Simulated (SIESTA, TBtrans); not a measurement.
# 21 atomic layers of AlAs(001), As-terminated, between Au(100) leads (relaxed at zero bias, lead layers held): electron transport

Which level of theory is enough for the transmission of 21 atomic layers of AlAs(001), As-terminated, between Au(100) leads (relaxed at zero bias, lead layers held)? The current runs along the third cell vector; the first and last atoms are layers of the leads.

Program: SIESTA 5.4.2 and TBtrans 5.4.2. Level of theory: PBE, numerical atomic orbitals (DZP), PseudoDojo norm-conserving files converted to PSML; other levels are named step by step, in the first sound run; inputs show where later runs differ. Results are calculated unless marked as measured.

## Step 1: The starting structure

The cell holds 47 atoms: 26 Au, 11 As and 10 Al. Cell: a = 4.170 Å, b = 4.170 Å, c = 56.123 Å, α = 90.0°, β = 90.0°, γ = 90.0°. Regions: left electrode layer, 8 atoms (8 Au); scattering region, 31 atoms (10 Au, 11 As and 10 Al); right electrode layer, 8 atoms (8 Au). The structure's axis is c.

## Step 2: Relaxing the channel

The cell was put together by a script, and a conductance hangs on how the channel binds, so the channel relaxes first, in a cell of fixed length. The input lists the atoms that are held; the electrode layers are among them, since they must match the electrode run.

Contents of RELAX.fdf:

```
SystemLabel RELAX
NumberOfAtoms 47
NumberOfSpecies 3
%block ChemicalSpeciesLabel
  1 79 Au
  2 33 As
  3 13 Al
%endblock ChemicalSpeciesLabel
LatticeConstant 1.0 Ang
%block LatticeVectors
  4.170000 0.000000 0.000000
  0.000000 4.170000 0.000000
  0.000000 0.000000 56.123324
%endblock LatticeVectors
AtomicCoordinatesFormat Ang
%block AtomicCoordinatesAndAtomicSpecies
  0.000000 0.000000 1.042500 1
  2.085000 2.085000 1.042500 1
  2.085000 0.000000 3.127500 1
  0.000000 2.085000 3.127500 1
  0.000000 0.000000 5.212500 1
  2.085000 2.085000 5.212500 1
  2.085000 0.000000 7.297500 1
  0.000000 2.085000 7.297500 1
  0.000000 0.000000 9.382500 1
  2.085000 2.085000 9.382500 1
  2.085000 0.000000 11.467500 1
  0.000000 2.085000 11.467500 1
  0.000000 0.000000 13.070521 2
  2.085000 0.000000 14.465385 3
  2.085000 2.085000 15.860249 2
  0.000000 2.085000 17.255113 3
  0.000000 0.000000 18.649977 2
  2.085000 0.000000 20.044841 3
  2.085000 2.085000 21.439705 2
  0.000000 2.085000 22.834569 3
  0.000000 0.000000 24.229434 2
  2.085000 0.000000 25.624298 3
  2.085000 2.085000 27.019162 2
  0.000000 2.085000 28.414026 3
  0.000000 0.000000 29.808890 2
  2.085000 0.000000 31.203754 3
  2.085000 2.085000 32.598618 2
  0.000000 2.085000 33.993482 3
  0.000000 0.000000 35.388347 2
  2.085000 0.000000 36.783211 3
  2.085000 2.085000 38.178075 2
  0.000000 2.085000 39.572939 3
  0.000000 0.000000 40.967803 2
  2.085000 0.000000 42.570824 1
  0.000000 2.085000 42.570824 1
  0.000000 0.000000 44.655824 1
  2.085000 2.085000 44.655824 1
  2.085000 0.000000 46.740824 1
  0.000000 2.085000 46.740824 1
  0.000000 0.000000 48.825824 1
  2.085000 2.085000 48.825824 1
  2.085000 0.000000 50.910824 1
  0.000000 2.085000 50.910824 1
  0.000000 0.000000 52.995824 1
  2.085000 2.085000 52.995824 1
  2.085000 0.000000 55.080824 1
  0.000000 2.085000 55.080824 1
%endblock AtomicCoordinatesAndAtomicSpecies
XC.Functional GGA
XC.Authors PBE
PAO.BasisSize DZP
PAO.EnergyShift 0.01 Ry
PAO.SplitNorm 0.15
Mesh.Cutoff 200 Ry
ElectronicTemperature 1200 K
Spin non-polarized
MaxSCFIterations 100
SCF.MustConverge false
SCF.DM.Tolerance 0.001
SCF.H.Tolerance 0.01 eV
SCF.Mixer.Method Pulay
SCF.Mixer.Weight 0.1
SCF.Mixer.History 8
WriteMullikenPop 1
%block kgrid.MonkhorstPack
  3 0 0 0.0
  0 3 0 0.0
  0 0 1 0.0
%endblock kgrid.MonkhorstPack
MD.TypeOfRun Broyden
MD.Steps 14
MD.MaxForceTol 0.1 eV/Ang
MD.MaxDispl 0.15 Ang
Geometry.Must.Converge false
WriteForces true
WriteMDXmol true
%block Geometry.Constraints
  atom [1 -- 8]
  atom [40 -- 47]
%endblock Geometry.Constraints
```

Command:

```console
> OMP_NUM_THREADS=1 mpirun -n 4 siesta RELAX.fdf > relax.out
```

The program printed:

```text
[set-up: chosen lines alone; mixer, timer, moment and ruler lines and repeats of a warning are left out throughout]
                           *  WELCOME TO SIESTA  *
reinit: Reading from file RELAX.fdf
reinit: System Label: RELAX
Semicore shell(s) with  8 electrons included in the valence for Au
Semicore shell(s) with 10 electrons included in the valence for As
%block PAO.Basis                 # Define Basis set
# WARNING: This information might be incomplete!
Au                    5                    # Species label, number of l-shells
 n=5   0   1                         # n, l, Nzeta
   2.437
   1.000
 n=6   0   2                         # n, l, Nzeta
   6.130      4.444
   1.000      1.000
 n=5   1   1                         # n, l, Nzeta
   2.867
   1.000
 n=6   1   1                         # n, l, Nzeta
   6.130
   1.000
 n=5   2   2                         # n, l, Nzeta
   4.668      3.122
   1.000      1.000
As                    4                    # Species label, number of l-shells
 n=4   0   2                         # n, l, Nzeta
   4.878      3.442
   1.000      1.000
 n=4   1   2                         # n, l, Nzeta
   6.330      4.543
   1.000      1.000
 n=3   2   1                         # n, l, Nzeta
   2.547
   1.000
 n=4   2   1                         # n, l, Nzeta
   6.330
   1.000
Al                    2                    # Species label, number of l-shells
 n=3   0   2                         # n, l, Nzeta
   6.130      4.449
   1.000      1.000
 n=3   1   2 P   1                   # n, l, Nzeta, Polarization, NzetaPol
   7.969      5.883
   1.000      1.000
%endblock PAO.Basis
siesta: System type = bulk
initatomlists: Number of atoms, orbitals, and projectors:     47   822  1028
redata: Spin configuration                          = none
redata: Mesh Cutoff                                 =   200.0000 Ry
redata: Max. number of SCF Iter                     =      100
Total number of electrons:   689.000000
siesta: k-grid: Number of k-points = 5
  [ 1 -- 8 ]
  [ 40 -- 47 ]
                        Begin Broyden opt. move =      0
Attempting to read DM from file... Failed...
InitMesh: MESH = 36 x 36 x 480 = 622080
InitMesh: Mesh cutoff (required, used) =   200.000   202.161 Ry
[...]
iscf     Eharris(eV)        E_KS(eV)     FreeEng(eV)     dDmax    Ef(eV) dHmax(eV)
   scf:    1   -89919.641012  -121432.259777  -121433.938177  1.653678 -0.538047951.159365
   scf:    2  5039574.663140  1491473.459477  1491473.024213 54.508071-38.550053**********
   scf:    3    -4001.930303   -72246.179396   -72247.153241 55.890295 -1.463044**********
   scf:    4   -76394.578429  -103518.030193  -103518.600789 16.149653 -1.901086**********
   scf:    5  -147518.935842  -133820.982459  -133821.802607  7.616220 -2.566617419.718762
   scf:    6  -135908.745274  -135837.889935  -135838.671004  0.823718 -2.576770290.767410
   scf:    7  -137122.348045  -137014.797563  -137015.504689  0.741404 -2.613163 96.581402
   scf:    8  -137076.654007  -137122.979223  -137123.562359  0.273420 -2.510393 54.805532
   scf:    9  -137169.006674  -137167.907953  -137168.468986  0.210680 -2.309838 10.998965
   scf:   10  -137179.250327  -137175.543310  -137176.089598  0.165724 -2.274097  7.797432
   scf:   11  -137184.498990  -137181.420461  -137181.954168  0.141918 -2.287610  7.087301
   scf:   12  -137186.578122  -137185.226839  -137185.751376  0.144975 -2.288438 13.166312
[... 76 or more further cycles, with the geometry moves between them ...]
   scf:    2    17851.831702   -85542.328854   -85543.729141  4.214053 -1.121775**********
   scf:    3  -137906.533632  -137186.800521  -137187.303061  4.183461 -2.707714 11.188022
   scf:    4  -137186.022806  -137188.412171  -137188.912760  0.061654 -2.684771  7.982264
   scf:    5  -137189.039330  -137189.391597  -137189.886630  0.030893 -2.689552  1.970586
   scf:    6  -137189.425299  -137189.419708  -137189.914156  0.007968 -2.689595  1.264333
   scf:    7  -137189.427504  -137189.424282  -137189.918865  0.001274 -2.688210  1.042151
   scf:    8  -137189.429506  -137189.427223  -137189.921990  0.001204 -2.686067  0.999088
   scf:    9  -137189.432548  -137189.430049  -137189.924913  0.000810 -2.683599  0.881248
   scf:   10  -137189.434830  -137189.432530  -137189.927464  0.000410 -2.681062  0.775888
   scf:   11  -137189.439465  -137189.440001  -137189.935692  0.001944 -2.664335  0.022221
   scf:   12  -137189.440180  -137189.440100  -137189.935739  0.000291 -2.664104  0.020259
   scf:   13  -137189.440158  -137189.440135  -137189.935765  0.000311 -2.663863  0.009415
SCF Convergence by DM+H criterion
max |DM_out - DM_in|         :     0.0003112430
max |H_out - H_in|      (eV) :     0.0094151865
SCF cycle converged after 13 iterations
[...]
siesta: E_KS(eV) =          -137189.4401
[...]
Max    0.094119    constrained
[...]
outcoor: Relaxed atomic coordinates (Ang):
[...]
siesta: Final energy (eV):
siesta:  Band Struct. =  -21739.934853
siesta:       Kinetic =   53125.313569
siesta:       Hartree =  702886.078899
siesta:         Edftu =       0.000000
siesta:       Eso     =       0.000000
siesta:    Ext. field =       0.000000
siesta:         Exch. =  -24353.275292
siesta:         Corr. =   -1473.529561
siesta:     Bulk bias =       0.000000
siesta:   Exch.-corr. =  -25826.804852
siesta:  Ion-electron =-1462321.088890
siesta:       Ion-ion =  594947.061139
siesta:       Ekinion =       0.000000
siesta: D3 dispersion =       0.000000
siesta:         Total = -137189.440135
siesta:         Fermi =      -2.663863
[...]
WARNING: BASIS_ENTHALPY and BASIS_HARRIS_ENTHALPY files are deprecated. They will be removed in future releases.
[...]
Job completed
Job completed
```

It took 7 min on 4 MPI ranks of Arm Neoverse V2, shared host; peak memory 1.2 GiB.

Relaxation path:

| step | energy less that of the first step (eV) |
| --- | --- |
| 1 | 0.0000 |
| 2 | -0.1018 |
| 3 | -0.2645 |
| 4 | -0.2984 |
| 5 | -0.3517 |

The atoms that moved most (Å):

| atom | dx | dy | dz | length |
| --- | --- | --- | --- | --- |
| Au11 | 0.000 | 0.000 | -0.177 | 0.177 |
| Au35 | 0.000 | 0.000 | 0.176 | 0.176 |
| As33 | 0.000 | 0.000 | -0.108 | 0.108 |
| As13 | 0.000 | 0.000 | 0.103 | 0.103 |
| Au37 | 0.000 | 0.000 | 0.069 | 0.069 |
| Au10 | 0.000 | 0.000 | -0.063 | 0.063 |
| Au34 | 0.000 | 0.000 | -0.053 | 0.053 |
| Au12 | 0.000 | 0.000 | 0.052 | 0.052 |

Numbers from this step:

```
free energy                            : -137189.9358 eV
Fermi energy                           : -2.664 eV
orbitals                               : 822
largest force component on a free atom : 0.09412 eV/Å
geometry steps                         : 6
```

The path lists 5 of the run's 6 geometries; the energy of the last one is missing from the table. From the first geometry to the last the energy changes by -0.361 eV.

## Step 3: The electrode

This step: PBE, numerical atomic orbitals (DZP), PseudoDojo norm-conserving files converted to PSML; periodic bulk run (SIESTA 5.4.2).

System of this step: principal layer of the lead. The cell holds 8 atoms: 8 Au. Its edges and angles: a = 4.170 Å, b = 4.170 Å, c = 8.340 Å, α = 90.0°, β = 90.0°, γ = 90.0°. The structure's axis is c.

The half-infinite leads enter through self-energies, which come from the Hamiltonian of one bulk principal layer. This run also gives the lead's Fermi level, to which the junction is matched.

Contents of ELEC.fdf:

```
SystemLabel ELEC
NumberOfAtoms 8
NumberOfSpecies 3
%block ChemicalSpeciesLabel
  1 79 Au
  2 33 As
  3 13 Al
%endblock ChemicalSpeciesLabel
LatticeConstant 1.0 Ang
%block LatticeVectors
  4.170000 0.000000 0.000000
  0.000000 4.170000 0.000000
  0.000000 0.000000 8.340000
%endblock LatticeVectors
AtomicCoordinatesFormat Ang
%block AtomicCoordinatesAndAtomicSpecies
  0.000000 0.000000 1.042500 1
  2.085000 2.085000 1.042500 1
  2.085000 0.000000 3.127500 1
  0.000000 2.085000 3.127500 1
  0.000000 0.000000 5.212500 1
  2.085000 2.085000 5.212500 1
  2.085000 0.000000 7.297500 1
  0.000000 2.085000 7.297500 1
%endblock AtomicCoordinatesAndAtomicSpecies
XC.Functional GGA
XC.Authors PBE
PAO.BasisSize DZP
PAO.EnergyShift 0.01 Ry
PAO.SplitNorm 0.15
Mesh.Cutoff 300 Ry
ElectronicTemperature 300 K
Spin non-polarized
MaxSCFIterations 200
SCF.MustConverge true
SCF.DM.Tolerance 0.0001
SCF.H.Tolerance 0.001 eV
SCF.Mixer.Method Pulay
SCF.Mixer.Weight 0.05
SCF.Mixer.History 10
WriteMullikenPop 1
%block kgrid.MonkhorstPack
  6 0 0 0.0
  0 6 0 0.0
  0 0 12 0.0
%endblock kgrid.MonkhorstPack
Diag.ParallelOverK true
TS.HS.Save true
TS.DE.Save true
```

Command:

```console
> OMP_NUM_THREADS=1 mpirun -n 4 siesta ELEC.fdf > periodic.lead.out
```

The program printed:

```text
[set-up: chosen lines alone; mixer, timer, moment and ruler lines and repeats of a warning are left out throughout]
                           *  WELCOME TO SIESTA  *
reinit: Reading from file ELEC.fdf
reinit: System Label: ELEC
Semicore shell(s) with  8 electrons included in the valence for Au
Semicore shell(s) with 10 electrons included in the valence for As
%block PAO.Basis                 # Define Basis set
# WARNING: This information might be incomplete!
Au                    5                    # Species label, number of l-shells
 n=5   0   1                         # n, l, Nzeta
   2.437
   1.000
 n=6   0   2                         # n, l, Nzeta
   6.130      4.444
   1.000      1.000
 n=5   1   1                         # n, l, Nzeta
   2.867
   1.000
 n=6   1   1                         # n, l, Nzeta
   6.130
   1.000
 n=5   2   2                         # n, l, Nzeta
   4.668      3.122
   1.000      1.000
As                    4                    # Species label, number of l-shells
 n=4   0   2                         # n, l, Nzeta
   4.878      3.442
   1.000      1.000
 n=4   1   2                         # n, l, Nzeta
   6.330      4.543
   1.000      1.000
 n=3   2   1                         # n, l, Nzeta
   2.547
   1.000
 n=4   2   1                         # n, l, Nzeta
   6.330
   1.000
Al                    2                    # Species label, number of l-shells
 n=3   0   2                         # n, l, Nzeta
   6.130      4.449
   1.000      1.000
 n=3   1   2 P   1                   # n, l, Nzeta, Polarization, NzetaPol
   7.969      5.883
   1.000      1.000
%endblock PAO.Basis
siesta: System type = bulk
initatomlists: Number of atoms, orbitals, and projectors:      8   152   200
redata: Spin configuration                          = none
redata: Mesh Cutoff                                 =   300.0000 Ry
redata: Max. number of SCF Iter                     =      200
Total number of electrons:   152.000000
siesta: k-grid: Number of k-points = 240
Attempting to read DM from file... Failed...
InitMesh: MESH = 48 x 48 x 90 = 207360
InitMesh: Mesh cutoff (required, used) =   300.000   321.851 Ry
[...]
iscf     Eharris(eV)        E_KS(eV)     FreeEng(eV)     dDmax    Ef(eV) dHmax(eV)
   scf:    1   -32185.910798   -32225.055074   -32225.065596  1.796731  0.693016 11.990292
   scf:    2   -32236.641173   -32230.953244   -32230.963551  0.103014  0.419524 10.613905
   scf:    3   -32260.927681   -32251.847213   -32251.854933  0.662901 -1.443272  0.136670
   scf:    4   -32251.781225   -32251.820534   -32251.828362  0.018868 -1.514937  0.263518
   scf:    5   -32251.868657   -32251.850413   -32251.858054  0.016492 -1.559256  0.049754
   scf:    6   -32251.846700   -32251.849534   -32251.857133  0.007368 -1.545263  0.079564
   scf:    7   -32251.851424   -32251.850924   -32251.858540  0.005021 -1.556453  0.006072
mix: Pulay -- inversion failed, > SVD [rank/size] 4 / 6
   scf:    8   -32251.850933   -32251.850933   -32251.858547  0.000454 -1.555685  0.001430
   scf:    9   -32251.850932   -32251.850932   -32251.858547  0.000003 -1.555665  0.001424
   scf:   10   -32251.850932   -32251.850932   -32251.858547  0.000007 -1.555657  0.001343
   scf:   11   -32251.850933   -32251.850932   -32251.858547  0.000006 -1.555649  0.001265
   scf:   12   -32251.850932   -32251.850932   -32251.858548  0.000097 -1.555519  0.000104
SCF Convergence by DM+H criterion
max |DM_out - DM_in|         :     0.0000974669
max |H_out - H_in|      (eV) :     0.0001039716
SCF cycle converged after 12 iterations
[...]
siesta: E_KS(eV) =           -32251.8509
[...]
Max    0.027535    constrained
[...]
siesta: Final energy (eV):
siesta:  Band Struct. =   -5007.516818
siesta:       Kinetic =    9241.665178
siesta:       Hartree =    5919.500859
siesta:         Edftu =       0.000000
siesta:       Eso     =       0.000000
siesta:    Ext. field =       0.000000
siesta:         Exch. =   -5336.336898
siesta:         Corr. =    -329.981047
siesta:     Bulk bias =       0.000000
siesta:   Exch.-corr. =   -5666.317945
siesta:  Ion-electron =  -22022.385210
siesta:       Ion-ion =  -19724.313815
siesta:       Ekinion =       0.000000
siesta: D3 dispersion =       0.000000
siesta:         Total =  -32251.850932
siesta:         Fermi =      -1.555519
[...]
WARNING: BASIS_ENTHALPY and BASIS_HARRIS_ENTHALPY files are deprecated. They will be removed in future releases.
[...]
Mulliken Atomic Populations:
Atom #   charge [q] valence [e]  Species
     1     0.000000   19.000000  Au
     2     0.000000   19.000000  Au
     3    -0.000000   19.000000  Au
     4     0.000000   19.000000  Au
     5    -0.000000   19.000000  Au
     6     0.000000   19.000000  Au
     7    -0.000000   19.000000  Au
     8    -0.000000   19.000000  Au
--------------------
 Total    -0.000000
[...]
Job completed
Job completed
```

Run time: 17 s. Hardware: 4 MPI ranks; peak memory 0.78 GiB.

This step gave:

| Quantity | Value |
| --- | --- |
| free energy | -32251.8585 eV |
| Fermi energy | -1.556 eV |
| orbitals | 152 |
| largest coupling past the next principal layer | 0 eV |

SIESTA lists orbital radii in bohr. The longest on the lead's atoms, 6.13 bohr, is 3.24 Å, so two such orbitals overlap up to 6.49 Å; the nearest atoms of layers two apart are 10.63 Å apart. The projectors of the pseudopotentials let the Hamiltonian reach a little farther than the overlap.

The open system couples each principal layer to its neighbours alone. The stored Hamiltonian has no element past the next layer.

[end of part 1 of 3]

[Logs are printed without paths, hosts, clocks, repeated set-up lines and the standing remarks that a program may print on its own settings, such as how far it seeks lower states.]

[Hosts, paths, dates, database ids (printed as entryN), source tags and the programs' standing remarks are cut or masked in the printed files.]

[The hand estimate by Mott's formula is printed only where it lies within 25 % of the full integral.]
